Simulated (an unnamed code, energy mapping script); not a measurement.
## NaFeO2 in the alpha-NaFeO2 structure: energy mapping under PBEsol+U (3.6 eV, AMF)

How strongly do the moments of NaFeO2 in the alpha-NaFeO2 structure couple under PBEsol+U (3.6 eV, AMF)? The plan is to run several orders and fit a Heisenberg model.

Program: the unnamed code. Level of theory: PBEsol with U = 3.6 eV on Fe d, around mean field, ortho-atomic projectors, double counting around the mean field, standard search for lower states; plane waves, U on orthogonalised atomic orbitals unless named otherwise, collinear spin, no spin–orbit coupling. Results are calculated unless marked as measured.

In doubt: warnings of the run leave room for a lower electronic state (steps 2, 3), so energies may not be the lowest and differences between runs may mislead.

**1. Set-up**

The structure is trigonal, space group R-3m (No. 166). Conventional cell: a = 3.053 Å, b = 3.053 Å, c = 16.110 Å, α = 90.00°, β = 90.00°, γ = 120.00°. Nearest to Na lie 6 O at 2.37 Å. Nearest to Fe lie 6 O at 2.08 Å. Nearest to O lie 3 Fe at 2.08 Å and 3 Na at 2.37 Å. alpha-NaFeO2 prototype, lattice guessed from radii. Farther neighbours and most contacts between anions are not listed.

This cell was built for the study (alpha-NaFeO2 prototype, lattice guessed from radii), not taken from an experiment; the compound need not form in this structure.

The cell was relaxed beforehand in the unnamed code under PBE with U = 4.5 eV on Fe d, ortho-atomic projectors, D3(BJ) dispersion, from parallel moments.

A Hubbard U penalises fractional filling of the shell. It raises the cost of virtual hops to the neighbours, so couplings that rest on such hops usually weaken. Double counting around the mean field suits weakly correlated, itinerant shells better than the localised limit. Settings are also changed on purpose: double counting around the mean field, standard search for lower states.

**2. Parallel start in cell A (8 atoms)**

The parallel order is the zero of energy for this cell and mesh.

The input, input.yaml:

```yaml
crystal:
  lattice:
    - [-1.52650562, 2.643985292, 8.332e-06]
    - [-4.57951686, -2.643985292, -8.332e-06]
    - [1.52650562, 0.88131151, 5.369932749]
  atoms:
    - { symbol: Na, position: [0.5, 0.5, 0.0] }
    - { symbol: Na, position: [0.0, 0.0, 0.0] }
    - { symbol: Fe, position: [0.5, 0.0, 0.5], spin: 4.0 }
    - { symbol: Fe, position: [0.0, 0.5, 0.5], spin: 4.0 }
    - { symbol: O, position: [0.5, 0.735022839, 0.705068517] }
    - { symbol: O, position: [0.0, 0.235022839, 0.705068517] }
    - { symbol: O, position: [0.5, 0.264977161, 0.294931483] }
    - { symbol: O, position: [0.0, 0.764977161, 0.294931483] }
magnetization:
  spin_polarized: true
kpoints:
  mp_grid: { grid: [8, 5, 5] }
hamiltonian:
  xc: pbesol
  hubbard:
    sites: [{ species: Fe, l: d, u_eff: 3.6 }]
    double_counting: amf
    projectors: ortho-atomic
scf:
  occupations: { method: fermi_dirac, width: 0.05 }
  lower_state_search: standard
output:
  eigenvalues: true
```

Launch:

```
> dft run input.yaml --threads 4 --pin off --max-ram 8192MiB --backend cpu --events-out ev --progress --plain --runs-dir out
```

Numbers of over 12 decimals in the logs are rounded to 6 here.

Output:

```text
Engine: dft, aarch64-unknown-linux-gnu
Pseudopotentials: kind: paw
Pseudopotential: Na, paw, valence charge 9, recommended cutoff 420 eV (normal), Na.paw
Pseudopotential: Fe, paw, valence charge 16, recommended cutoff 420 eV (normal), Fe.paw
Pseudopotential: O, paw, valence charge 6, recommended cutoff 420 eV (normal), O.paw
Functional definition: PBEsol
  exchange = pbesol_x
  correlation = pbesol_c
Crystal: 8 atoms, lattice volume = 86.693 Å³
Basis set: ecut = 420 eV, 1679 PW (Γ)
Bands: 50, of which v1, the nominal top of the filled ones, is band 37 counted from 1 (36 counted from 0)
Symmetry: 8 space group operations
Space group: R-3m (ITA 166), of the structure as read, at distance tolerance 4.4e-5 Å
Magnetic group: BNS 166.97 (UNI 1327), of the structure as read, at distance tolerance 4.4e-5 Å
k-points: 65 of 200
Non-local potential: Na, projectors of the file, l = 0: 3, l = 1: 2, l = 2: 1
Non-local potential: Fe, projectors of the file, l = 0: 3, l = 1: 2, l = 2: 3, l = 3: 1
Non-local potential: O, projectors of the file, l = 0: 2, l = 1: 2, l = 2: 1
PAW form: soft (Blöchl's): semilocal exchange-correlation on the pseudo side does not see the compensation charge
PAW frozen core: Na, regenerated for the run's functional, and the local potential with it (the file was generated under x = pbe(κ = 0.804, μ = 0.219515), c = pbe(β = 0.066725))
PAW frozen core: Fe, regenerated for the run's functional, and the local potential with it (the file was generated under x = pbe(κ = 0.804, μ = 0.219515), c = pbe(β = 0.066725))
PAW frozen core: O, regenerated for the run's functional, and the local potential with it (the file was generated under x = pbe(κ = 0.804, μ = 0.219515), c = pbe(β = 0.066725))
PAW one-centre angular grid: Na, 110 points (default); XC on 64 Gauss nodes
PAW one-centre angular grid: Fe, 590 points (default); XC on 64 Gauss nodes
PAW one-centre angular grid: O, 110 points (default); XC on 64 Gauss nodes
Initial density: superposition of atomic densities (chi_scale 0.1, normalization cell, long waves kept (reshape's long-wave potential 0.11 eV rms))
Starting moments: Σ|m| = 8 μB on 2 of 8 sites
Initial wavefunctions: pseudopotential atomic-orbital guess
Functional: x = pbesol(κ = 0.804, μ = 0.123457), c = pbesol(β = 0.046)
SCF iter   1: F=—  HF=-14096.607369 eV  |F-HF|=—  |Δ(HF+E_count)|=         —  Δρ=1.86e-1 (↑7.03e-2 ↓1.86e-1)  dr2=3.91e1  dr2_m=5.69e0  M=4.743 μB ∫|m|=4.752 μB  β_m=0.30  ethr=3.10e-3  ⟨swp⟩=5.8  Hψ=21929  notcnv=0  defer=9
preconditioner: auto → Kerker (q_TF=auto, 2.657 Å⁻¹)  [metal: Δε(μ)=0.003 eV  Ē_g=16.252 eV  σ=0.050 eV  W_gap=0.02  n_scr=30 (ndim 8)  ℏωp=29.3 eV  f_vac=0.000  D(μ)=9.72/eV (n_scr^D=132)]
spin=Collinear: Kerker preconditioning applied to the charge; magnetization (m = ρ↑ − ρ↓) channel mixes plain (no charge-response kernel on spin).
SCF iter   2: F=—  HF=-14094.418930 eV  |F-HF|=—  |Δ(HF+E_count)|=    2.19e0  Δρ=9.48e-2 (↑4.41e-2 ↓9.48e-2)  dr2=9.95e0  dr2_m=2.21e0  M=9.203 μB ∫|m|=9.203 μB  β_m=1.00  ethr=3.10e-3  ⟨swp⟩=3.0  Hψ=14109  notcnv=0  defer=632
SCF iter   3: F=—  HF=-14093.192184 eV  |F-HF|=—  |Δ(HF+E_count)|=    1.23e0  Δρ=3.79e-2 (↑2.88e-2 ↓3.79e-2)  dr2=4.59e0  dr2_m=1.32e-1  M=9.698 μB ∫|m|=9.698 μB  β_m=1.00  ethr=3.10e-3  ⟨swp⟩=2.4  Hψ=11255  notcnv=0  defer=660
SCF iter   4: F=—  HF=-14094.385162 eV  |F-HF|=—  |Δ(HF+E_count)|=    1.19e0  Δρ=1.42e-1 (↑5.19e-2 ↓1.42e-1)  dr2=1.60e1  dr2_m=4.85e0  M=6.648 μB ∫|m|=6.667 μB  β_m=0.30  ethr=3.10e-3  ⟨swp⟩=3.0  Hψ=13741  notcnv=0  defer=670
SCF iter   5: F=—  HF=-14093.318971 eV  |F-HF|=—  |Δ(HF+E_count)|=    1.07e0  Δρ=2.22e-2 (↑1.18e-2 ↓2.22e-2)  dr2=8.54e-1  dr2_m=1.10e-1  M=9.195 μB ∫|m|=9.195 μB  β_m=1.00  ethr=3.10e-3  ⟨swp⟩=3.0  Hψ=12834  notcnv=0  defer=669
SCF iter   6: F=—  HF=-14093.427580 eV  |F-HF|=—  |Δ(HF+E_count)|=   1.09e-1  Δρ=2.65e-2 (↑1.49e-2 ↓2.65e-2)  dr2=1.27e0  dr2_m=1.06e-1  M=9.696 μB ∫|m|=9.697 μB  β_m=1.00  ethr=1.15e-3  ⟨swp⟩=2.0  Hψ=8342  notcnv=0  defer=662
SCF iter   7: F=—  HF=-14093.384019 eV  |F-HF|=—  |Δ(HF+E_count)|=   4.36e-2  Δρ=1.33e-2 (↑1.33e-2 ↓1.06e-2)  dr2=4.46e-1  dr2_m=8.91e-3  M=9.792 μB ∫|m|=9.793 μB  β_m=0.30  ethr=1.15e-3  ⟨swp⟩=2.0  Hψ=6735  notcnv=0  defer=662
SCF iter   8: F=—  HF=-14093.482462 eV  |F-HF|=—  |Δ(HF+E_count)|=   9.84e-2  Δρ=8.26e-3 (↑8.26e-3 ↓4.38e-3)  dr2=6.82e-2  dr2_m=1.77e-2  M=9.768 μB ∫|m|=9.769 μB  β_m=0.30  ethr=6.03e-4  ⟨swp⟩=2.0  Hψ=7432  notcnv=0  defer=655
Mixer restart at iter 8: flushing history
spin-set hold released at iteration 8 (site moments contracting): the magnetisation degrees of freedom join the quasi-Newton model from the next iteration; the mixer history was flushed
SCF iter   9: F=—  HF=-14093.560550 eV  |F-HF|=—  |Δ(HF+E_count)|=   7.81e-2  Δρ=6.43e-3 (↑4.95e-3 ↓6.43e-3)  dr2=1.10e-2  dr2_m=2.02e-2  M=9.784 μB ∫|m|=9.786 μB  β_m=0.55  ethr=9.22e-5  ⟨swp⟩=2.0  Hψ=8669  notcnv=0  defer=656
[...]
SCF 1 converged in 18 iterations: F = -14093.684261 eV  dr2 = 7.11e-9
  greatest PAW one-centre occupation: 1.003 electrons in one spin orbital (limit 2), on the Fe atom at site 3 (counted from 0), in its partial waves of l = 1
Symmetry: 4 space group operations
[...]
spin=Collinear: Resta preconditioning applied to the charge; magnetization (m = ρ↑ − ρ↓) channel mixes plain (no charge-response kernel on spin).
[...]
SCF iter   7: F=-14096.651015 eV  HF=-14096.651015 eV  |F-HF|=1.81e-8  |Δ(HF+E_count)|=   1.05e-7  Δρ=3.28e-6 (↑3.28e-6 ↓3.28e-6)  dr2=1.99e-8  dr2_m=1.10e-9  M=0.000 μB ∫|m|=2.229 μB  ethr=1.35e-10  ⟨swp⟩=1.1  Hψ=18056  notcnv=0
this SCF's setup event announced max_iter 8: a cap that the engine derives, which gives way to 181 iterations because this look along open shells stands lower than the state that it set out from. From here on the SCF can send more iterations than it announced.
SCF iter   8: F=-14096.651015 eV  HF=-14096.651015 eV  |F-HF|=1.81e-8  |Δ(HF+E_count)|=  1.46e-11  Δρ=3.29e-6 (↑3.29e-6 ↓3.29e-6)  dr2=1.99e-8  dr2_m=1.11e-9  M=0.000 μB ∫|m|=2.229 μB  ethr=2.69e-11  ⟨swp⟩=1.0  Hψ=18472  notcnv=0
SCF 3 converged in 8 iterations: F = -14096.651015 eV  dr2 = 1.99e-8
  greatest PAW one-centre occupation: 1.000 electrons in one spin orbital (limit 2), on the Fe atom at site 2 (counted from 0), in its partial waves of l = 0
Initial wavefunctions: those read from a saved state, or passed on in memory by an earlier step or the calling program
the translation (0.5, 0.5, 0) carries every atom to within crystal.symmetry.tolerance of an atom of its element with the starting moment reversed, but both spin channels are solved: the run starts from a saved state that isn't shown to keep it, or this solve from the single point that its walk made first
iter 1 solved again at ethr=2.69e-11 eV; its pass at ethr=3.10e-3 eV (dr2=1.99e-8 eV) is discarded
SCF iter   1: F=—  HF=-14096.651015 eV  |F-HF|=—  |Δ(HF+E_count)|=         —  Δρ=3.28e-6 (↑3.28e-6 ↓3.28e-6)  dr2=1.99e-8  dr2_m=1.11e-9  M=0.000 μB ∫|m|=2.229 μB  β_m=0.30  ethr=2.69e-11  ⟨swp⟩=1.4  Hψ=19790  notcnv=0
preconditioner: auto → Resta (q_TF=auto, 2.657 Å⁻¹)  ε∞=4.4  [insulator: Δε(μ)=2.286 eV  Ē_g=16.010 eV  σ=0.050 eV  W_gap=1.00  n_scr=30 (ndim 8)  ℏωp=29.3 eV  f_vac=0.058  D(μ)=0.00/eV (n_scr^D=0)  ε∞_Penn≈4.4]
spin=Collinear: Resta preconditioning applied to the charge; magnetization (m = ρ↑ − ρ↓) channel mixes plain (no charge-response kernel on spin).
SCF iter   2: F=-14096.651015 eV  HF=-14096.651015 eV  |F-HF|=4.14e-9  |Δ(HF+E_count)|=   5.17e-9  Δρ=1.80e-6 (↑1.80e-6 ↓1.80e-6)  dr2=7.04e-9  dr2_m=8.87e-10  M=0.000 μB ∫|m|=2.229 μB  ethr=2.69e-11  ⟨swp⟩=4.9  Hψ=17034  notcnv=0
SCF 4 converged in 2 iterations: F = -14096.651015 eV  dr2 = 7.04e-9
Symmetry: 2 space group operations
k-points: 101 of 200
the translation (0.5, 0.5, 0) carries every atom to within crystal.symmetry.tolerance of an atom of its element with the starting moment reversed, but both spin channels are solved: the run starts from a saved state that isn't shown to keep it, or this solve from the single point that its walk made first
iter 1 solved again at ethr=9.40e-12 eV; its pass at ethr=1.35e-6 eV (dr2=6.96e-9 eV) is discarded
SCF iter   1: F=—  HF=-14096.651015 eV  |F-HF|=—  |Δ(HF+E_count)|=         —  Δρ=1.79e-6 (↑1.79e-6 ↓1.79e-6)  dr2=6.94e-9  dr2_m=8.89e-10  M=0.000 μB ∫|m|=2.229 μB  ethr=9.40e-12  ⟨swp⟩=1.0  Hψ=39300  notcnv=0
spin=Collinear: Resta preconditioning applied to the charge; magnetization (m = ρ↑ − ρ↓) channel mixes plain (no charge-response kernel on spin).
SCF iter   2: F=—  HF=-14096.650982 eV  |F-HF|=—  |Δ(HF+E_count)|=   3.38e-5  Δρ=4.65e-5 (↑4.65e-5 ↓4.65e-5)  dr2=3.70e-7  dr2_m=1.56e-6  M=0.000 μB ∫|m|=2.231 μB  ethr=1.35e-6  ⟨swp⟩=1.0  Hψ=35058  notcnv=0
SCF iter   3: F=—  HF=-14096.651014 eV  |F-HF|=—  |Δ(HF+E_count)|=   3.29e-5  Δρ=7.51e-6 (↑7.51e-6 ↓7.51e-6)  dr2=1.38e-7  dr2_m=8.66e-9  M=0.000 μB ∫|m|=2.229 μB  ethr=4.34e-9  ⟨swp⟩=1.0  Hψ=21120  notcnv=0
SCF iter   4: F=-14096.651015 eV  HF=-14096.651015 eV  |F-HF|=1.33e-8  |Δ(HF+E_count)|=   9.12e-7  Δρ=2.18e-6 (↑2.18e-6 ↓2.18e-6)  dr2=1.39e-8  dr2_m=1.23e-10  M=0.000 μB ∫|m|=2.229 μB  ethr=1.35e-10  ⟨swp⟩=1.0  Hψ=21008  notcnv=0
SCF converged after 2 iterations
Stability not told: the SCF's own minimisation came to no verdict on its close; the lowest value that the minimisation read is 4.7e-2 (residual 3.6e-3): no lower mode is shown, and none is ruled out
Magnetization: 0.0000 μB (37.0000 up, 37.0000 down)
Absolute magnetization: 2.4569 μB (∫|ρ↑−ρ↓|, with the PAW one-centre terms)
Spin contamination: 1.4370 ħ² per cell (⟨S²⟩ above its minimum at these occupations)
Per-site moments (μB) at R_I (Å): [(0.000104373, 0.977482), (-0.000104373, 0.977482), (0.861435, 0.857326), (-0.861435, 0.857326), (-0.00686897, 0.857326), (0.00686897, 0.857326), (-0.00686897, 0.857326), (0.00686897, 0.857326)]
Free energy (F): -14096.651015 eV
Harris-Foulkes:  -14096.651015 eV  (|F-HF|=4.14e-9)
Internal energy: -14096.651015 eV  (E = F + TS)
E sigma→0 (E₀):  -14096.651015 eV
Fermi energy:    8.884045 eV
--- Per-component energies (eV) ---
  E_band       = -1065.593498
  E_kinetic    = 1615.581537
  E_local      = -9073.755644  (includes V_loc(G=0)·N_el)
  E_nonlocal   = 867.830424
  E_hartree    = 3552.106029
  E_xc         = -596.444570
  E_vxc        = -768.201752  (∫ρ·V_xc dr)
  E_hubbard    = -4.531643  (on-site DFT+U / exact-exchange correction)
  E_vhub       = -9.063264  (the Hubbard potential's part of the band-sum identity)
  E_paw        = -3778.645570  (= ΣΔE_a)
  E_vpaw       = -802.207685  (= ΣTr[D̂ρ^β])
  E_aug_tail   = 0.011331  (compensation charges beyond the density's cutoff)
  E_ewald      = -6679.411851
  E_core_change = 0.608943  (= ΣΔE_core)
  E_smearing   = -0.000000  (= −TS)
  E_closure    = -0.000000  (closes the sum)
  Σ components = -14096.651015   (vs F -14096.651015, Δ=0.00e0)
DFT+U double counting: amf (around mean field; hamiltonian.hubbard.double_counting)
--- Band table (eV; the first three rows and the last of 130) ---
  k-point 0 ↑: bands = [... 33 lower, 7.0648, 7.0739, 7.2276, 7.3015, 10.2512, 10.6537, 10.6687, 10.7938, ... 9 higher]
  k-point 1 ↑: bands = [... 33 lower, 7.0418, 7.0506, 7.2696, 7.3019, 10.2365, 10.6470, 10.6480, 10.8078, ... 9 higher]
  k-point 2 ↑: bands = [... 33 lower, 7.0037, 7.0126, 7.3023, 7.3184, 10.2045, 10.6205, 10.6388, 10.8304, ... 9 higher]
  k-point 64 ↓: bands = [... 33 lower, 6.9525, 7.2119, 7.3139, 7.3977, 10.1458, 10.5329, 10.6411, 10.7233, ... 9 higher]
Occupation matrices written to <dir>
```

Wall time 3 min (4 threads of Arm Neoverse V1, shared host); peak memory 2.4 GiB.

Reading the cycles: dr2 is the Hartree energy of the density residual (eV), the measure of convergence; HF is the Harris–Foulkes estimate of the energy, which meets the free energy F at convergence.

Spin moment in the sphere by atom:

```csv
atom,spin moment in the sphere (μB)
Na1,0.000
Na2,0.000
Fe3,0.861
Fe4,-0.861
O5,-0.007
O6,0.007
O7,-0.007
O8,0.007
```

The run ends antiferromagnetic, not as typed: a moment turned or collapsed in the SCF or in the program's search for a lower state.

**3. Order 2: parallel, cell B of 12 atoms**

The parallel order again, as the reference for this cell.

input.yaml, the sections that differ from step 2:

```yaml
crystal:
  lattice:
    - [-4.57951686, -2.643985292, -8.332e-06]
    - [-4.57951686, 2.643985292, 8.332e-06]
    - [-1.52650562, -0.88131151, -5.369932749]
  atoms:
    - { symbol: Na, position: [0.666666667, 0.666666667, 0.0] }
    - { symbol: Na, position: [0.333333333, 0.333333333, 0.0] }
    - { symbol: Na, position: [0.0, 0.0, 0.0] }
    - { symbol: Fe, position: [0.166666667, 0.666666667, 0.5], spin: 4.0 }
    - { symbol: Fe, position: [0.833333333, 0.333333333, 0.5], spin: 4.0 }
    - { symbol: Fe, position: [0.5, 0.0, 0.5], spin: 4.0 }
    - { symbol: O, position: [0.901689506, 0.666666667, 0.294931483] }
    - { symbol: O, position: [0.568356172, 0.333333333, 0.294931483] }
    - { symbol: O, position: [0.235022839, 0.0, 0.294931483] }
    - { symbol: O, position: [0.431643828, 0.666666667, 0.705068517] }
    - { symbol: O, position: [0.098310494, 0.333333333, 0.705068517] }
    - { symbol: O, position: [0.764977161, 0.0, 0.705068517] }
kpoints:
  mp_grid: { grid: [6, 6, 5] }
# magnetization, hamiltonian, scf, output: as in step 2
```

Output:

```text
[...]
Crystal: 12 atoms, lattice volume = 130.040 Å³
Basis set: ecut = 420 eV, 2537 PW (Γ)
Bands: 74, of which v1, the nominal top of the filled ones, is band 56 counted from 1 (55 counted from 0)
Symmetry: 12 space group operations
[...]
k-points: 55 of 180
[...]
Starting moments: Σ|m| = 12 μB on 3 of 12 sites
[...]
SCF iter   1: F=—  HF=-21144.910470 eV  |F-HF|=—  |Δ(HF+E_count)|=         —  Δρ=1.85e-1 (↑6.98e-2 ↓1.85e-1)  dr2=5.82e1  dr2_m=8.36e0  M=7.194 μB ∫|m|=7.202 μB  β_m=0.30  ethr=3.10e-3  ⟨swp⟩=5.9  Hψ=27385  notcnv=0  defer=38
[...]
SCF iter  18: F=-21140.526244 eV  HF=-21140.526244 eV  |F-HF|=6.62e-9  |Δ(HF+E_count)|=   5.42e-8  Δρ=2.12e-6 (↑1.75e-6 ↓2.12e-6)  dr2=1.83e-8  dr2_m=3.35e-10  M=14.973 μB ∫|m|=14.981 μB  ethr=9.01e-11  ⟨swp⟩=1.0  Hψ=19362  notcnv=0
SCF 1 converged in 18 iterations: F = -21140.526244 eV  dr2 = 1.83e-8
[...]
Symmetry: 4 space group operations
Starting moments: Σ|m| = 11.4 μB on 3 of 12 sites
[...]
SCF 2 converged in 21 iterations: F = -21140.758206 eV  dr2 = 2.05e-8
Following another order of moments beside the converged state, stage 1: an SCF sets out from the point that it leads to. It is the close's own density with some sites' moments turned against the others'
[...]
SCF 3 converged in 7 iterations: F = -21144.970526 eV  dr2 = 3.38e-8
[...]
SCF 4 converged in 4 iterations: F = -21144.970526 eV  dr2 = 1.66e-8
Symmetry: 2 space group operations
k-points: 92 of 180
[...]
an SCF along what the orbitals of the run's state read of its open shells (or to have them read: on a GPU, or by another smearing), with 2 of the crystal's symmetry operations given up (92 k-points in place of 55), reached no lower state that the run goes on to. This is no proof of a minimum
SCF converged after 4 iterations
[...]
an eigenvalue changed by more than its tolerance at an iteration that met the thresholds in force, so the SCF went on 2 times, its first undamped step at iteration 3: the last check found none over its tolerance
Magnetization: 1.0000 μB (56.0000 up, 55.0000 down)
Absolute magnetization: 3.6243 μB (∫|ρ↑−ρ↓|, with the PAW one-centre terms)
[...]
Per-site moments (μB) at R_I (Å): [(0.000319236, 0.977482), (0.000314593, 0.977482), (0.000314593, 0.977482), (-0.857716, 0.857326), (0.857162, 0.857326), (0.857162, 0.857326), (0.00581751, 0.857326), (0.00554146, 0.857326), (0.00554146, 0.857326), (0.00581751, 0.857326), (0.00554146, 0.857326), (0.00554146, 0.857326)]
Free energy (F): -21144.970526 eV
[...]
Internal energy: -21144.970526 eV  (E = F + TS)
E sigma→0 (E₀):  -21144.970526 eV
Fermi energy:    8.884628 eV
[...]
DFT+U double counting: amf (around mean field; hamiltonian.hubbard.double_counting)
--- Band table (eV; the first three rows and the last of 110) ---
  k-point 0 ↑: bands = [... 52 lower, 7.3905, 7.4069, 7.5588, 7.5981, 10.3468, 10.3922, 10.4202, 10.4395, ... 14 higher]
  k-point 1 ↑: bands = [... 52 lower, 7.3965, 7.3995, 7.5744, 7.5860, 10.3649, 10.3813, 10.3930, 10.4698, ... 14 higher]
  k-point 2 ↑: bands = [... 52 lower, 7.3926, 7.4041, 7.5660, 7.5967, 10.3566, 10.3733, 10.4173, 10.4525, ... 14 higher]
  k-point 54 ↓: bands = [... 52 lower, 7.3731, 7.5173, 7.6815, 10.1596, 10.2166, 10.4277, 10.5400, 10.5791, ... 14 higher]
Occupation matrices written to <dir>
```

Wall time 6.8 min (4 threads); peak memory 4.9 GiB; 26 min of CPU time.

Spin moment in the sphere by atom:

```csv
atom,spin moment in the sphere (μB)
Na1,0.000
Na2,0.000
Na3,0.000
Fe4,-0.858
Fe5,0.857
Fe6,0.857
O7,0.006
O8,0.006
O9,0.006
O10,0.006
O11,0.006
O12,0.006
```

The run ends ferrimagnetic, not as typed: a moment turned or collapsed in the SCF or in the program's search for a lower state.

(Continued in part 2 of 2.)

[Logs and program files are shortened in this print: banners, set-up blocks, solver, clock and traceback lines can be left out without a mark of their own.]

[Logs are printed without paths, hosts, clocks, repeated set-up lines and the standing remarks that a program may print on its own settings, such as how far it seeks lower states.]

[Hosts, paths, dates, database ids (printed as entryN), source tags and the programs' standing remarks are cut or masked in the printed files.]

[Where a cell is said to come from a database of computed structures, the database is the Materials Project.]
